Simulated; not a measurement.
# Metal on semiconductor: SiC/Be2C/Cd

Is SiC/Be2C/Cd a contact for electrons or for holes? The semiconductor is SiC zinc blende(111), undoped, with its far face capped by hydrogen, and the metal is Cd hcp(0001), with Be2C fluorite(111) between them (whole trilayers). After relaxation the nearest pair at the metal is Cd–Be at 3.55 Å, at a slant, too long for a bond. The common net has a side of 3.097 Å, which strains the semiconductor by +0.0 %, the layer between by +1.1 % and the metal by +2.2 %, against typed lattice constants near PBE's. The first steps treat the bulk crystals alone.

Calculated with an electronic-structure code; PBE DFT, plane waves, PAW files, in the first sound run; inputs show where later runs differ.

### 1. The starting structure

The structure is cubic, space group F-43m (No. 216). Conventional cell: a = 4.380 Å, b = 4.380 Å, c = 4.380 Å, α = 90.00°, β = 90.00°, γ = 90.00°. Si has 4 C at 1.90 Å nearest. C has 4 Si at 1.90 Å nearest. Farther neighbours are not listed.

### 2. Layer spacing of the electrode, 6 atoms, electrode SiC zinc blende(111)

The electrode is held to the junction's net and relaxed along the normal; its spacing is used for the ideal lead layers.

input.yaml

```yaml
crystal:
  lattice:
    - [3.097, 0.0, 0.0]
    - [-1.5485, 2.6820806755, 0.0]
    - [0.0, 0.0, 7.5866014998]
  atoms:
    - { symbol: Si, position: [0.0, 0.0, 0.0] }
    - { symbol: C, position: [0.0, 0.0, 0.25] }
    - { symbol: Si, position: [0.3333333333, 0.6666666667, 0.3333333333] }
    - { symbol: C, position: [0.3333333333, 0.6666666667, 0.5833333333] }
    - { symbol: Si, position: [0.6666666667, 0.3333333333, 0.6666666667] }
    - { symbol: C, position: [0.6666666667, 0.3333333333, 0.9166666667] }
kpoints:
  mp_grid: { grid: [12, 12, 4] }
scf:
  occupations: { method: fermi_dirac, width: 0.1 }
  max_iter: 150
hamiltonian:
  xc: pbe
relax:
  f_tol: 0.01
  max_steps: 40
  cell: { fix: [a, b, angles] }
```

On the command line:

```console
dft run input.yaml --threads 4 --pin off --max-ram 16384MiB --backend cpu --events-out ev --progress --plain --runs-dir out
```

Numbers of over 12 decimals in the logs are rounded to 6 here.

The log of the run:

```text
Engine: dft, aarch64-unknown-linux-gnu
Pseudopotentials: kind: paw
Pseudopotential: Si, paw, valence charge 4, recommended cutoff 420 eV (normal), Si.paw
Pseudopotential: C, paw, valence charge 4, recommended cutoff 420 eV (normal), C.paw
Functional definition: PBE
  parameter kappa = 0.804
  parameter beta = 0.066725
  exchange = pbe_x(kappa = kappa, mu = beta*pi^2/3)
  correlation = pbe_c(beta = beta)
Crystal: 6 atoms, lattice volume = 63.017 Å³
Basis set: ecut = 420 eV, 1225 PW (Γ), exchange–correlation on 48×48×108 points (8 copies of the dense FFT grid, shifted against one another)
Bands: 18, of which v1, the nominal top of the filled ones, is band 12 counted from 1 (11 counted from 0)
Symmetry: 18 space group operations
Space group: R3m (ITA 160), of the structure as read, at distance tolerance 4.0e-5 Å
k-points: 69 of 576 (time reversal used)
Non-local potential: Si, projectors of the file, l = 0: 2, l = 1: 2, l = 2: 2
Non-local potential: C, projectors of the file, l = 0: 2, l = 1: 2, l = 2: 1
PAW form: soft (Blöchl's): semilocal exchange-correlation on the pseudo side does not see the compensation charge
PAW one-centre angular grid: Si, 110 points (default); XC on 64 Gauss nodes
PAW one-centre angular grid: C, 110 points (default); XC on 64 Gauss nodes
Initial density: superposition of atomic densities (neutral atoms: chi_scale 0, normalization atom), corrected by the library's trained network
Initial wavefunctions: pseudopotential atomic-orbital guess
Functional: x = pbe(κ = 0.804, μ = 0.219515), c = pbe(β = 0.066725)
SCF iter   1: F=—  HF=-2661.480583 eV  |F-HF|=—  |Δ(HF+E_count)|=         —  Δρ=2.38e-3  dr2=3.80e-3  ethr=1.77e-3  ⟨swp⟩=5.7  Hψ=7146  notcnv=0
preconditioner: auto → none  [insulator: Δε(μ)=1.348 eV  Ē_g=11.854 eV  σ=0.100 eV  W_gap=1.00  n_scr=4 (ndim 8)  ℏωp=22.9 eV  f_vac=0.000  D(μ)=0.00/eV (n_scr^D=0)  ε∞_Penn≈4.7]
SCF iter   2: F=—  HF=-2661.480514 eV  |F-HF|=—  |Δ(HF+E_count)|=   6.86e-5  Δρ=5.54e-4  dr2=5.85e-5  ethr=1.58e-5  ⟨swp⟩=2.3  Hψ=2590  notcnv=0
SCF iter   3: F=—  HF=-2661.480679 eV  |F-HF|=—  |Δ(HF+E_count)|=   1.65e-4  Δρ=2.58e-4  dr2=1.20e-5  ethr=2.44e-7  ⟨swp⟩=2.8  Hψ=1980  notcnv=0
iter 4 did not close the SCF: its close was put off for the readings that it lacked (scf_convergence_deferred on its scf_iter line)
SCF iter   4: F=-2661.480725 eV  HF=-2661.480725 eV  |F-HF|=1.88e-7  |Δ(HF+E_count)|=   4.61e-5  Δρ=1.36e-5  dr2=5.17e-8  ethr=5.01e-8  ⟨swp⟩=2.0  Hψ=1946  notcnv=0
iter 5 did not close the SCF: its close was put off for the readings that it lacked (scf_convergence_deferred on its scf_iter line)
SCF iter   5: F=-2661.480725 eV  HF=-2661.480725 eV  |F-HF|=7.41e-10  |Δ(HF+E_count)|=   2.12e-7  Δρ=1.49e-6  dr2=9.24e-10  ethr=2.16e-10  ⟨swp⟩=2.0  Hψ=1968  notcnv=0
SCF iter   6: F=-2661.480725 eV  HF=-2661.480725 eV  |F-HF|=3.09e-11  |Δ(HF+E_count)|=  8.72e-10  Δρ=2.40e-7  dr2=2.16e-11  ethr=3.85e-12  ⟨swp⟩=1.4  Hψ=3467  notcnv=0
SCF 1 converged in 6 iterations: F = -2661.480725 eV  dr2 = 2.16e-11
  greatest PAW one-centre occupation: 0.643 electrons in one spin orbital (limit 2), on the C atom at site 5 (counted from 0), in its partial waves of l = 0
relax step   1: F+E_penalty+E_count = -2661.48072521 eV  Δ(F+E_penalty+E_count) = +0.000e0 eV  max|allowed force component| = 6.019e-4 eV/Å  Δτ_max = 0.0000 Å  P = -0.028 GPa  Ω = 63.017 Å³  fix = [a, b, alpha, beta, gamma]  reactions: a -0.015, b -0.015 GPa  (6 SCF iters, dr2 threshold 1.00e-7 eV, accepted)
Crystal: 6 atoms, lattice volume = 63.013 Å³
Initial density: handed on by an earlier stage of this run
Initial wavefunctions: those handed on with the density
iter 1 solved again at ethr=1.37e-9 eV; its pass at ethr=3.10e-3 eV (dr2=3.29e-7 eV) is discarded
SCF iter   1: F=—  HF=-2661.480711 eV  |F-HF|=—  |Δ(HF+E_count)|=         —  Δρ=2.20e-5  dr2=3.34e-7  ethr=1.37e-9  ⟨swp⟩=2.7  Hψ=6870  notcnv=0
preconditioner: auto → none  [insulator: Δε(μ)=1.373 eV  Ē_g=11.864 eV  σ=0.100 eV  W_gap=1.00  n_scr=4 (ndim 8)  ℏωp=22.9 eV  f_vac=0.000  D(μ)=0.00/eV (n_scr^D=0)  ε∞_Penn≈4.7]
SCF iter   2: F=—  HF=-2661.480735 eV  |F-HF|=—  |Δ(HF+E_count)|=   2.39e-5  Δρ=5.92e-6  dr2=1.72e-8  ethr=1.37e-9  ⟨swp⟩=2.0  Hψ=2070  notcnv=0
iter 3 did not close the SCF: its close was put off for the readings that it lacked (scf_convergence_deferred on its scf_iter line)
SCF iter   3: F=-2661.480735 eV  HF=-2661.480735 eV  |F-HF|=8.64e-11  |Δ(HF+E_count)|=   4.45e-9  Δρ=1.91e-6  dr2=1.30e-9  ethr=7.19e-11  ⟨swp⟩=2.1  Hψ=2054  notcnv=0
iter 4 did not close the SCF: its close was put off for the readings that it lacked (scf_convergence_deferred on its scf_iter line)
SCF iter   4: F=-2661.480735 eV  HF=-2661.480735 eV  |F-HF|=1.64e-11  |Δ(HF+E_count)|=  2.50e-11  Δρ=3.09e-7  dr2=2.37e-11  ethr=5.40e-12  ⟨swp⟩=2.0  Hψ=2072  notcnv=0
iter 5 did not close the SCF: its close was put off for the readings that it lacked (scf_convergence_deferred on its scf_iter line)
SCF iter   5: F=-2661.480735 eV  HF=-2661.480735 eV  |F-HF|=9.09e-13  |Δ(HF+E_count)|=  1.86e-11  Δρ=2.91e-8  dr2=3.26e-13  ethr=1.00e-12  ⟨swp⟩=1.0  Hψ=1242  notcnv=0
iter 6 did not close the SCF: its close was put off for the readings that it lacked (scf_convergence_deferred on its scf_iter line)
SCF iter   6: F=-2661.480735 eV  HF=-2661.480735 eV  |F-HF|=4.55e-13  |Δ(HF+E_count)|=  4.55e-13  Δρ=5.73e-9  dr2=1.10e-14  ethr=1.00e-12  ⟨swp⟩=1.0  Hψ=1242  notcnv=0
SCF iter   7: F=-2661.480735 eV  HF=-2661.480735 eV  |F-HF|=0.00e0  |Δ(HF+E_count)|=  1.36e-12  Δρ=1.24e-9  dr2=7.56e-16  ethr=1.00e-12  ⟨swp⟩=1.0  Hψ=2760  notcnv=0
SCF 2 converged in 7 iterations: F = -2661.480735 eV  dr2 = 7.56e-16
relax step   2: F+E_penalty+E_count = -2661.48073472 eV  Δ(F+E_penalty+E_count) = -9.504e-6 eV  max|allowed force component| = 1.022e-3 eV/Å  Δτ_max = 0.0000 Å  P = -0.011 GPa  Ω = 63.013 Å³  energy of the carried Pulay correction = +8.637e-6 eV  fix = [a, b, alpha, beta, gamma]  reactions: a -0.010, b -0.010 GPa  (7 SCF iters, dr2 threshold 7.10e-9 eV, accepted)
Initial wavefunctions: pseudopotential atomic-orbital guess (no wavefunctions were taken with the density)
iter 1 solved again at ethr=7.88e-8 eV; its pass at ethr=3.10e-3 eV (dr2=1.89e-5 eV) is discarded
SCF iter   1: F=—  HF=-2661.480711 eV  |F-HF|=—  |Δ(HF+E_count)|=         —  Δρ=4.10e-6  dr2=4.73e-9  ethr=7.88e-8  ⟨swp⟩=3.0  Hψ=10492  notcnv=0
eigensolver tolerance schedule: the retry pair's looser diagonalisation over-reported the residual by 3996.91 of it (diagonalisation noise at 0.11 of the residual, at the tolerance the schedule requests for it); recorded, not acted on — ethr = c·dr2/N_el stays at c = 1.0e-1
SCF iter   2: F=—  HF=-2661.480735 eV  |F-HF|=—  |Δ(HF+E_count)|=   2.40e-5  Δρ=2.24e-6  dr2=1.79e-9  ethr=1.97e-11  ⟨swp⟩=3.0  Hψ=2815  notcnv=0
SCF iter   3: F=—  HF=-2661.480735 eV  |F-HF|=—  |Δ(HF+E_count)|=  2.13e-10  Δρ=1.44e-6  dr2=6.54e-10  ethr=7.44e-12  ⟨swp⟩=1.0  Hψ=1242  notcnv=0
SCF iter   4: F=—  HF=-2661.480735 eV  |F-HF|=—  |Δ(HF+E_count)|=  4.27e-11  Δρ=9.20e-7  dr2=2.44e-10  ethr=2.73e-12  ⟨swp⟩=1.0  Hψ=1242  notcnv=0
SCF iter   5: F=—  HF=-2661.480735 eV  |F-HF|=—  |Δ(HF+E_count)|=  1.82e-12  Δρ=7.00e-7  dr2=1.37e-10  ethr=1.02e-12  ⟨swp⟩=1.0  Hψ=1242  notcnv=0
SCF iter   6: F=—  HF=-2661.480735 eV  |F-HF|=—  |Δ(HF+E_count)|=  9.09e-13  Δρ=5.39e-7  dr2=8.16e-11  ethr=1.00e-12  ⟨swp⟩=1.0  Hψ=1242  notcnv=0
iter 7 did not close the SCF: its close was put off for the readings that it lacked (scf_convergence_deferred on its scf_iter line)
SCF iter   7: F=-2661.480735 eV  HF=-2661.480735 eV  |F-HF|=1.82e-12  |Δ(HF+E_count)|=  9.09e-13  Δρ=2.86e-7  dr2=2.31e-11  ethr=1.00e-12  ⟨swp⟩=1.0  Hψ=1242  notcnv=0
iter 8 did not close the SCF: its close was put off for the readings that it lacked (scf_convergence_deferred on its scf_iter line)
SCF iter   8: F=-2661.480735 eV  HF=-2661.480735 eV  |F-HF|=4.55e-13  |Δ(HF+E_count)|=  9.09e-13  Δρ=1.04e-7  dr2=3.04e-12  ethr=1.00e-12  ⟨swp⟩=1.0  Hψ=1242  notcnv=0
iter 9 did not close the SCF: its close was put off for the readings that it lacked (scf_convergence_deferred on its scf_iter line)
SCF iter   9: F=-2661.480735 eV  HF=-2661.480735 eV  |F-HF|=4.55e-13  |Δ(HF+E_count)|=  9.09e-13  Δρ=3.64e-8  dr2=3.63e-13  ethr=1.00e-12  ⟨swp⟩=1.0  Hψ=1242  notcnv=0
iter 10 did not close the SCF: its close was put off for the readings that it lacked (scf_convergence_deferred on its scf_iter line)
SCF iter  10: F=-2661.480735 eV  HF=-2661.480735 eV  |F-HF|=1.36e-12  |Δ(HF+E_count)|=  4.55e-13  Δρ=3.81e-10  dr2=8.67e-17  ethr=1.00e-12  ⟨swp⟩=1.0  Hψ=1242  notcnv=0
SCF iter  11: F=-2661.480735 eV  HF=-2661.480735 eV  |F-HF|=9.09e-13  |Δ(HF+E_count)|=  9.09e-13  Δρ=4.02e-10  dr2=8.26e-17  ethr=1.00e-12  ⟨swp⟩=1.0  Hψ=2766  notcnv=0
SCF 3 converged in 11 iterations: F = -2661.480735 eV  dr2 = 8.26e-17
relax step   3: F+E_penalty+E_count = -2661.48073472 eV  Δ(F+E_penalty+E_count) = +2.274e-12 eV  max|allowed force component| = 1.022e-3 eV/Å  Δτ_max = 0.0000 Å  P = -0.012 GPa  Ω = 63.013 Å³  fix = [a, b, alpha, beta, gamma]  reactions: a -0.011, b -0.011 GPa  stress off target by 1.37e-2 GPa on what of the cell is left free  SCF on the basis re-selected at this cell (its energy is not comparable with the rows above)  (11 SCF iters)
basis re-selected at this cell: Δ(F+E_penalty+E_count) = +2.274e-12 eV, ΔP = -0.000 GPa vs the last step (what re-selecting the basis moved, of the pressure what is left beyond the Pulay correction that the steps carried, after the strain that the cell walked since its last selection, with what the two solves' SCF thresholds leave and, on support functions, any second-order correction that the steps lacked; it is no  [...]
SCF converged after 11 iterations
Free energy (F): -2661.480735 eV
Harris-Foulkes:  -2661.480735 eV  (|F-HF|=9.09e-13)
Internal energy: -2661.480680 eV  (E = F + TS)
E sigma→0 (E₀):  -2661.480708 eV
Entropy (-TS):   -0.000054 eV (-0.009 meV/atom)
Fermi energy:    10.071551 eV
--- Per-component energies (eV) ---
  E_band       = 82.509951
  E_kinetic    = 404.742827
  E_local      = -315.956988  (includes V_loc(G=0)·N_el)
  E_nonlocal   = 154.990211
  E_hartree    = 96.611039
  E_xc         = -315.708293
  E_vxc        = -327.066085  (∫ρ·V_xc dr)
  E_paw        = -1836.062422  (= ΣΔE_a)
  E_vpaw       = -27.422126  (= ΣTr[D̂ρ^β])
  E_aug_tail   = 0.000034  (compensation charges beyond the density's cutoff)
  E_ewald      = -850.097088
  E_smearing   = -0.000054  (= −TS)
  E_closure    = 0.000000  (closes the sum)
  Σ components = -2661.480735   (vs F -2661.480735, Δ=0.00e0)
--- Forces (eV/Å), atoms counted from 1 ---
  atom   1  Si    -0.00000000     0.00000000     0.00102225
  atom   2  C      0.00000000    -0.00000000    -0.00102214
  atom   3  Si    -0.00000000     0.00000000     0.00102225
  atom   4  C      0.00000000    -0.00000000    -0.00102214
  atom   5  Si    -0.00000000     0.00000000     0.00102225
  atom   6  C      0.00000000    -0.00000000    -0.00102214
  max |Σ_I F_I| component: 3.54e-7 eV/Å
--- Stress (GPa, compression-positive) ---
       -0.010601       0.000000      -0.000000
        0.000000      -0.010601      -0.000000
       -0.000000      -0.000000      -0.013740
  P = ⅓ Tr σ = -0.0116 GPa (-0.116 kbar)
--- Relaxed structure (2 steps of the walk, 2 accepted, 1 SCFs on fresh bases) ---
  F+E_penalty+E_count = -2661.48073472 eV   max|allowed force component| = 1.022e-3 eV/Å   (the final SCF, on the basis selected at the relaxed cell)
  cell:  # Å, volume = 63.0125 Å³
    - [3.097000, 0, 0]
    - [-1.548500, 2.682081, 0]
    - [0, 0, 7.586017]
  atoms:
    - { symbol: Si, position: [0, 0, -3.873759538431512e-6] }
    - { symbol: C, position: [0, 0, 0.250004] }
    - { symbol: Si, position: [0.333333, 0.666667, 0.333329] }
    - { symbol: C, position: [0.333333, 0.666667, 0.583337] }
    - { symbol: Si, position: [0.666667, 0.333333, 0.666663] }
    - { symbol: C, position: [0.666667, 0.333333, 0.916671] }
```

Elapsed: 11 s, on 4 threads of Arm Neoverse N1, shared host; peak memory 0.42 GiB; 40 s of CPU time.

Little changed from the start: no atom moved by 0.005 Å and no cell edge by 0.1 %.

This step gave:

| Property | Result |
| --- | --- |
| free energy | -2661.4807 eV |
| Fermi energy | 10.07 eV |
| pressure | -0.01165 GPa |

(Part 1 of 6 ends here.)

[Logs are printed without paths, hosts, clocks, repeated set-up lines and the standing remarks that a program may print on its own settings, such as how far it seeks lower states.]

[Hosts, paths, dates, database ids (printed as entryN), source tags and the programs' standing remarks are cut or masked in the printed files.]
